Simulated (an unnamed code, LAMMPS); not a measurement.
# Molecular dynamics of glassy 63SiO2-14B2O3-11Na2O-11CaO (mol %) (111 atoms), part 3 of 3

Aim: follow glassy 63SiO2-14B2O3-11Na2O-11CaO (mol %) (111 atoms) for a short time with forces from DFT, then look at structure and electrons in the last frame.

unnamed code; Kohn-Sham DFT, LDA, PAW (set soft_2), plane waves.

The cell: 22 Si, 10 B, 8 Na, 4 Ca and 67 O. The quench rate of 100 K/ps is many orders above laboratory rates. The starting topology of bonds comes from the classical model. The Brillouin zone is sampled at Γ only, in a cell whose shortest periodic width is 11 Å.

So far, density (g/cm³): step 5 (local order late in the run) 2.61.

## 6. Single point at the last frame

The last frame is solved again with fuller output, to read the electronic structure of a thermally displaced geometry.

input.yaml

```yaml
crystal:
  lattice:
    - [11.08914, 0.0, 0.0]
    - [0.0, 11.08914, 0.0]
    - [0.0, 0.0, 11.08914]
  atoms:
    - { symbol: Si, position: [0.21457, 0.44529, 0.82512] }
    - { symbol: Si, position: [0.77533, 0.15421, 0.70797] }
    - { symbol: Si, position: [0.32371, 0.92279, 0.3031] }
    - { symbol: Si, position: [0.18738, 0.7808, 0.66898] }
    - { symbol: Si, position: [0.4518, 0.90301, 0.97984] }
    - { symbol: Si, position: [0.97399, 0.13048, 0.4982] }
    - { symbol: Si, position: [0.59732, 0.90585, 0.56549] }
    - { symbol: Si, position: [0.73256, 0.05385, 0.38787] }
    - { symbol: Si, position: [0.39506, 0.29721, 0.38177] }
    - { symbol: Si, position: [0.23912, 0.67586, 0.24001] }
    - { symbol: Si, position: [0.46703, 0.54275, 0.76046] }
    - { symbol: Si, position: [0.04601, 0.00653, 0.13208] }
    - { symbol: Si, position: [0.06266, 0.35886, 0.59886] }
    - { symbol: Si, position: [0.12229, 0.23256, 0.29862] }
    - { symbol: Si, position: [0.79523, 0.57866, 0.80644] }
    - { symbol: Si, position: [0.04606, 0.67006, 0.87634] }
    - { symbol: Si, position: [0.82626, 0.31493, 0.90612] }
    - { symbol: Si, position: [0.32892, 0.30577, 0.0301] }
    - { symbol: Si, position: [0.59349, 0.34095, 0.02202] }
    - { symbol: Si, position: [0.5184, 0.29305, 0.65757] }
    - { symbol: Si, position: [0.09019, 0.58358, 0.46938] }
    - { symbol: Si, position: [0.64682, 0.65518, 0.59386] }
    - { symbol: B, position: [0.60243, 0.59262, 0.97171] }
    - { symbol: B, position: [0.26175, 0.05384, 0.06191] }
    - { symbol: B, position: [0.03651, 0.7458, 0.12816] }
    - { symbol: B, position: [0.35951, 0.48084, 0.2277] }
    - { symbol: B, position: [0.93126, 0.58874, 0.29039] }
    - { symbol: B, position: [0.16085, 0.96774, 0.51688] }
    - { symbol: B, position: [0.41339, 0.84374, 0.72752] }
    - { symbol: B, position: [0.52837, 0.74969, 0.13972] }
    - { symbol: B, position: [0.56903, 0.86797, 0.3245] }
    - { symbol: B, position: [0.61576, 0.2706, 0.28364] }
    - { symbol: Na, position: [0.71337, 0.85212, 0.82177] }
    - { symbol: Na, position: [0.70621, 0.48884, 0.19996] }
    - { symbol: Na, position: [0.27317, 0.17689, 0.65455] }
    - { symbol: Na, position: [0.73932, 0.94091, 0.11343] }
    - { symbol: Na, position: [0.46757, 0.1017, 0.16283] }
    - { symbol: Na, position: [0.9805, 0.06813, 0.90193] }
    - { symbol: Na, position: [0.80075, 0.7731, 0.3508] }
    - { symbol: Na, position: [0.46455, 0.63568, 0.40642] }
    - { symbol: Ca, position: [0.0264, 0.4769, 0.10056] }
    - { symbol: Ca, position: [0.55011, 0.12146, 0.86464] }
    - { symbol: Ca, position: [0.87945, 0.21239, 0.19728] }
    - { symbol: Ca, position: [0.77936, 0.45743, 0.47799] }
    - { symbol: O, position: [0.86829, 0.21302, 0.80851] }
    - { symbol: O, position: [0.67754, 0.26527, 0.9212] }
    - { symbol: O, position: [0.92518, 0.40053, 0.59987] }
    - { symbol: O, position: [0.47845, 0.23601, 0.28418] }
    - { symbol: O, position: [0.23761, 0.34177, 0.92737] }
    - { symbol: O, position: [0.04691, 0.00777, 0.49754] }
    - { symbol: O, position: [0.49656, 0.58561, 0.89276] }
    - { symbol: O, position: [0.42764, 0.21296, 0.74018] }
    - { symbol: O, position: [0.39133, 0.44041, 0.33853] }
    - { symbol: O, position: [0.13799, 0.44818, 0.5046] }
    - { symbol: O, position: [0.00644, 0.24034, 0.40092] }
    - { symbol: O, position: [0.33211, 0.76801, 0.68498] }
    - { symbol: O, position: [0.64548, 0.3727, 0.35483] }
    - { symbol: O, position: [0.14724, 0.38451, 0.71286] }
    - { symbol: O, position: [0.86493, 0.13637, 0.59198] }
    - { symbol: O, position: [0.5469, 0.8354, 0.44522] }
    - { symbol: O, position: [0.0475, 0.87178, 0.17615] }
    - { symbol: O, position: [0.57553, 0.97332, 0.99927] }
    - { symbol: O, position: [0.66078, 0.02573, 0.51747] }
    - { symbol: O, position: [0.27116, 0.18819, 0.09093] }
    - { symbol: O, position: [0.91797, 0.65741, 0.80237] }
    - { symbol: O, position: [0.67243, 0.62768, 0.45372] }
    - { symbol: O, position: [0.80858, 0.44501, 0.8491] }
    - { symbol: O, position: [0.28079, 0.98148, 0.17573] }
    - { symbol: O, position: [0.0913, 0.33119, 0.20657] }
    - { symbol: O, position: [0.07839, 0.09845, 0.24843] }
    - { symbol: O, position: [0.29889, 0.78522, 0.31434] }
    - { symbol: O, position: [0.14936, 0.60615, 0.3366] }
    - { symbol: O, position: [0.4695, 0.94799, 0.29191] }
    - { symbol: O, position: [0.87132, 0.06621, 0.39612] }
    - { symbol: O, position: [0.1246, 0.69377, 0.56605] }
    - { symbol: O, position: [0.63193, 0.28723, 0.15076] }
    - { symbol: O, position: [0.91025, 0.32886, 0.02821] }
    - { symbol: O, position: [0.93868, 0.67181, 0.19649] }
    [... 27 atom lines left out ...]
    - { symbol: O, position: [0.68191, 0.79973, 0.62054] }
    - { symbol: O, position: [0.69003, 0.17216, 0.315] }
    - { symbol: O, position: [0.24007, 0.96998, 0.43006] }
    - { symbol: O, position: [0.72683, 0.04384, 0.7872] }
    - { symbol: O, position: [0.347, 0.01018, 0.97364] }
    - { symbol: O, position: [0.58863, 0.66277, 0.07929] }
kpoints:
  mp_grid: { grid: [1, 1, 1] }
hamiltonian:
  xc: lda
scf:
  occupations: { method: gaussian, width: 0.025 }
output:
  forces: true
  stress: true
  populations: intrinsic
  dos:
    method: { smearing: { sigma: 0.1 } }
    de: 0.1
    projected: { site_lists: { B: [B], Ca: [Ca], Na: [Na], O: [O], Si: [Si] } }
  eigenvalues: true
  write_density: true
  write_potential: true
  volumetric_format: npy
```

The run is started by

```
$ dft run input.yaml --threads 4 --pin off --max-ram 8192MiB --backend cpu --events-out ev --progress --plain --runs-dir out
```

Output:

```text
[...]
Crystal: 111 atoms, lattice volume = 1363.621 Å³
Basis set: ecut = 420 eV, 26745 PW (Γ)
Bands: 427, of which v1, the nominal top of the filled ones, is band 316 counted from 1 (315 counted from 0)
Symmetry: 1 space group operations
[...]
k-points: 1
[...]
SCF iter   1: F=—  HF=-71030.847297 eV  |F-HF|=—  |Δ(HF+E_count)|=         —  Δρ=1.35e-2  dr2=2.21e0  ethr=1.77e-3  ⟨swp⟩=6.0  Hψ=1991  notcnv=0  defer=102
[...]
SCF iter  10: F=-71030.163935 eV  HF=-71030.163935 eV  |F-HF|=2.20e-8  |Δ(HF+E_count)|=   9.65e-8  Δρ=2.54e-6  dr2=8.50e-8  ethr=1.58e-11  ⟨swp⟩=22.0  Hψ=3981  notcnv=0
SCF 1 converged in 10 iterations: F = -71030.163935 eV  dr2 = 8.50e-8
[...]
SCF converged after 10 iterations
Free energy (F): -71030.163935 eV
[...]
Internal energy: -71030.163935 eV  (E = F + TS)
E sigma→0 (E₀):  -71030.163935 eV
Fermi energy:    5.925836 eV
[...]
--- Forces (eV/Å), atoms counted from 1 ---
  atom   1  Si    -1.74021844    -0.64657426    -0.78239825
  atom   2  Si     0.03023233     0.27194929    -1.57874998
  atom   3  Si    -0.42189224     3.47994764    -0.06782302
  atom   4  Si     0.52039192     0.98987567    -1.05008156
  atom   5  Si    -1.99390938    -1.06414188     0.71194919
  atom   6  Si     0.60674380     1.28810485    -0.04496473
  atom   7  Si    -1.64094504    -1.21472521    -1.18367353
  atom   8  Si    -1.64780686     0.81914894     0.90849790
  atom   9  Si    -0.82042422    -0.73724840     1.39589543
  atom  10  Si    -2.95795136     1.52689349     1.93417663
  atom  11  Si     1.05734614     1.56236707    -0.06497624
  atom  12  Si    -1.40679442     1.50574642     1.94734813
  atom  13  Si    -1.64959806    -0.04981009    -0.05372397
  atom  14  Si     0.46607580    -2.03716147     2.51091587
[...]
atom 110  O      0.62366688     0.15932519     0.20922606
  atom 111  O      0.34759921     0.86909087    -0.26119963
  max |Σ_I F_I| component: 6.27e-4 eV/Å
--- Stress (GPa, compression-positive) ---
       -2.183145      -2.129855       0.478901
       -2.129855       1.356691       0.264052
        0.478901       0.264052      -2.588775
  P = ⅓ Tr σ = -1.1384 GPa (-11.384 kbar)
--- Band table (eV) ---
[...]
--- intrinsic populations: 111 sites ---
  site symbol       q [e]
     0     Si      2.2953
     1     Si      2.3929
     2     Si      2.3193
[...]
110      O      6.4656
  spilling = 0.000000 (of n_electrons = 632.000000)
```

Wall time 27 s (4 threads of Arm Neoverse V1, shared host); peak memory 1.9 GiB; 1.7 min of CPU time.

Numbers from this run:

- free energy: -71030.1639 eV
- free energy per atom: -639.9114 eV/atom
- SCF cycles: 10
- pressure: -1.138 GPa
- r.m.s. force component: 1.074 eV/Å
- longest force: 4.404 eV/Å
- Fermi energy: 5.926 eV
- gap (highest filled to lowest empty level): 3.175 eV

Length of the force by element:

```csv
element,coordination,atoms,mean length of the force (eV/Å),spread,least,most
B,all,10,1.87,0.671,0.983,3.15
Ca,all,4,0.775,0.309,0.292,1.13
Na,all,8,0.541,0.331,0.105,1.19
O,all,67,1.66,0.838,0.362,4.40
Si,all,22,2.06,0.784,0.850,3.85
```

Intrinsic-atomic-orbital charges by element:

```csv
element,coordination,atoms,mean charge (e),spread,least,most
B,all,10,0.517,0.0512,0.406,0.589
Ca,all,4,1.78,0.0063,1.77,1.79
Na,all,8,0.809,0.016,0.791,0.834
O,all,67,-0.823,0.156,-1.17,-0.466
Si,all,22,1.65,0.0449,1.58,1.72
```

States in the cell by windows of 1 eV, zero at the Fermi level; the larger projections on atomic orbitals stand beside the total:

```csv
from (eV),to (eV),total,O p,Si p
-10,-9,27.0,19.5,3.3
-9,-8,35.4,26.0,4.4
-8,-7,27.6,20.9,2.6
-7,-6,47.8,39.3,3.2
-6,-5,64.4,57.2,2.4
-5,-4,72.1,67.0,1.4
-4,-3,58.8,55.7,0.9
-3,-2,22.9,21.9,0.3
-2,-1,4.8,4.5,0.0
-1,1,0.0,0.0,0.0
1,2,2.0,0.1,0.1
2,3,4.6,0.6,0.5
3,4,26.3,3.1,3.7
4,5,40.9,3.6,7.2
```

Between -26 and -10 eV lie 247 more states.

The levels nearest the highest filled one (over half full), pooled over k-points and spins:

```csv
level less the highest filled one (eV),occupation
-0.914,2
-0.614,2
-0.583,2
-0.403,2
-0.257,2
0,2
3.17,0
4.35,0
4.56,0
4.63,0
4.68,0
4.80,0
```

Electrostatic potential energy in the ac plane at fractional y = 0.054, with atoms of Si and B and Na and O within 0.2 Å of it. With pseudopotentials it is smooth inside the atoms' cores, unlike the true potential.

Ten even steps from '_' (-37 eV) to '@' (11 eV), each cell a mean:
```
##%%%%**++##@@%%%%##::::##@@@@@@%%%%@@@@@@@@@@@@@@@@@@@@%%##**
..**%%@@@@@@@@@@@@@@####%%@@%%%%####%%%%@@@@@@@@@@@@@@@@##::__
__++%%@@@@@@@@@@@@@@@@@@@@@@%%##++==**%%@@@@@@@@@@@@@@%%##..__
++##%%@@@@@@@@@@@@@@@@@@@@@@%%##++==++##@@%%****@@@@@@@@%%**==
%%@@@@@@@@@@@@@@@@@@@@@@@@@@%%%%######%%%%::____++@@@@@@@@%%%%
@@@@@@@@@@@@@@@@@@@@@@@@@@@@@@@@%%%%%%@@@@--____++@@@@@@@@@@@@
@@@@@@@@@@@@@@@@@@@@@@@@@@@@@@@@@@@@@@@@@@%%####%%%%@@@@@@@@@@
@@@@@@@@@@@@@@@@@@@@@@@@@@@@@@@@@@@@@@@@@@@@@@%%%%%%@@@@@@@@@@
@@@@@@@@@@@@@@@@@@@@@@@@@@@@@@@@@@@@@@@@@@@@@@@@@@@@@@@@@@@@@@
@@@@@@@@@@@@@@@@@@@@@@@@@@@@@@@@@@@@@@@@@@@@@@@@@@@@@@@@@@@@@@
%%##%%@@%%%%%%@@@@@@@@@@@@@@@@@@@@@@@@**--==%%@@@@@@@@@@%%%%##
==::==%%%%%%%%@@@@@@@@@@@@@@@@@@@@@@%%--__..**@@@@@@@@@@%%##**
++==++%%@@@@@@@@@@@@@@@@@@@@@@@@@@@@@@##====++**##%%%%##%%##**
%%%%@@@@@@@@@@@@@@@@@@@@@@@@@@@@@@@@@@%%##::____--++::..==%%%%
@@@@@@@@@@@@@@@@@@@@@@@@@@@@@@@@@@@@@@%%**________--____::%%@@
@@@@@@@@@@@@@@@@@@@@@@@@@@@@@@@@@@@@@@%%##--____--##++==##@@@@
@@@@%%@@@@@@@@@@@@@@@@@@@@@@@@@@@@@@@@@@%%##****##%%@@@@@@@@@@
@@**--==@@@@@@@@@@@@@@@@@@@@@@@@@@@@@@@@@@@@@@%%@@@@@@@@@@@@@@
%%**--++%%@@@@@@@@@@@@@@@@%%####%%@@@@@@@@@@@@@@@@@@@@@@@@@@@@
++--==##%%@@@@@@@@@@@@@@%%**--==##%%@@@@@@@@@@@@@@@@@@@@@@@@%%
::__..++%%@@%%####%%%%@@%%**==++##%%@@@@@@@@@@@@@@@@%%++--==**
==::--**##%%**..__::##%%%%%%%%%%%%@@@@@@@@@@@@@@@@@@**..____**
%%##**::..--==______**%%@@@@@@@@@@@@@@@@@@@@@@@@@@@@%%--::==%%
%%%%**..__..**==::==++++%%@@@@@@@@@@@@@@@@@@@@@@@@@@@@@@%%%%@@
```
Columns run along a (11.1 Å; values clipped at the 3rd and 97th percentile), rows up along c (11.1 Å). Atoms in or near the plane, at fractional coordinates: Si at (0.73, 0.39), B at (0.26, 0.06), Na at (0.98, 0.90), O at (0.87, 0.40), O at (0.91, 0.09), O at (0.73, 0.79).

Valence density in the ac plane at fractional y = 0.054, with atoms of Si and B and Na and O within 0.2 Å of it. It is the smooth field of the valence electrons, not physical close to the nuclei.

Ten steps, logarithmic in the rise over the least value, from '0' (0 e/Å³) to '9' (14 e/Å³), each cell a mean:
```
3235542224664211222210000000124
8412211013443211232100000000279
9510000001121112443211111000389
4100000000000002443224553100135
0000000000000001222236875210000
0000000000000000000136775210000
0000000000000000000023443210000
0000000000000000000001221111000
0000000000000000000011111122100
1111000000000000001232211122211
3432110000000000012566421122222
5654211100000000013677521111223
5553212211000000002455422234323
3321112221000000001233223577632
1110001111000000000122113578741
0111000000000000000122212456421
1343210000000111000012211222110
2565310011100111000011110000001
3565311122211122100000000000111
2343211233211465200000000012322
2222212333211355200000000135654
3234433333211111100000000257875
2246764323322101111100000146764
1247874334553211222210000013332
```
Columns run along a (11.1 Å), rows up along c (11.1 Å). Atoms in or near the plane, at fractional coordinates: Si at (0.73, 0.39), B at (0.26, 0.06), Na at (0.98, 0.90), O at (0.87, 0.40), O at (0.91, 0.09), O at (0.73, 0.79).

Mean intrinsic-atomic-orbital charges: B +0.52, Ca +1.78, Na +0.81, O -0.82, Si +1.65 e.

A closer look about O108, which bears the longest force: 10 atoms, nearest first, numbered in the order of the input, with positions taken from that point.

```csv
atom,x,y,z,distance (Å),intrinsic-atomic-orbital charge (e),Fx,Fy,Fz (eV/Å)
O108,0.00,0.00,0.00,0.00,-0.59,3.37,-0.57,-2.78
B28,-0.88,-0.02,0.96,1.30,0.56,-2.01,0.02,0.95
Si3,0.93,-0.52,-1.41,1.77,1.68,-0.42,3.48,-0.07
O50,-2.14,0.42,0.75,2.31,-0.65,1.24,-0.74,0.22
O99,-0.71,-0.50,2.28,2.43,-0.69,0.23,-0.97,-0.57
O71,0.65,-2.05,-1.28,2.50,-0.88,-0.58,-1.87,0.17
O68,0.45,0.13,-2.82,2.86,-0.73,-0.29,0.78,0.50
O92,0.22,2.82,-0.63,2.90,-0.83,-0.20,1.55,-0.77
O73,2.54,-0.24,-1.53,2.98,-0.73,-0.54,0.58,0.36
O70,-1.79,1.42,-2.01,3.05,-0.91,0.08,-0.07,-1.05
```

## 7. Outcome

```
mean temperature, second half                                : 618.2 K
temperature swing, second half                               : 46 K
slope of the conserved energy against time, by least squares : -0.262 meV/atom/ps
free energy per atom                                         : -639.9114 eV/atom
pressure                                                     : -1.138 GPa
r.m.s. force component                                       : 1.074 eV/Å
gap (highest filled to lowest empty level)             : 3.175 eV
wall time of the 3 DFT runs                                  : 32 min
```

What this shows: Over the second half of 214 fs the temperature averages 618 K with swings of 46 K r.m.s. The conserved energy stays within 0.10 meV/atom, peak to peak. The run spans 0.21 ps, too short for its means to be equilibrium values. Between filled and empty levels lie 3.17 eV (at Γ alone); a local or semilocal functional tends to put such gaps too low. In a disordered cell it changes from sample to sample, and tail or defect levels can set it.

Caveats: The stress is far from hydrostatic: its diagonal is -2.2, 1.4, -2.6 GPa, compression counted positive. The pressure of a single frame lacks the kinetic term, about 0.69 GPa here.

[Logs are printed without paths, hosts, clocks, repeated set-up lines and the standing remarks that a program may print on its own settings, such as how far it seeks lower states.]

[Hosts, paths, dates, database ids (printed as entryN), source tags and the programs' standing remarks are cut or masked in the printed files.]
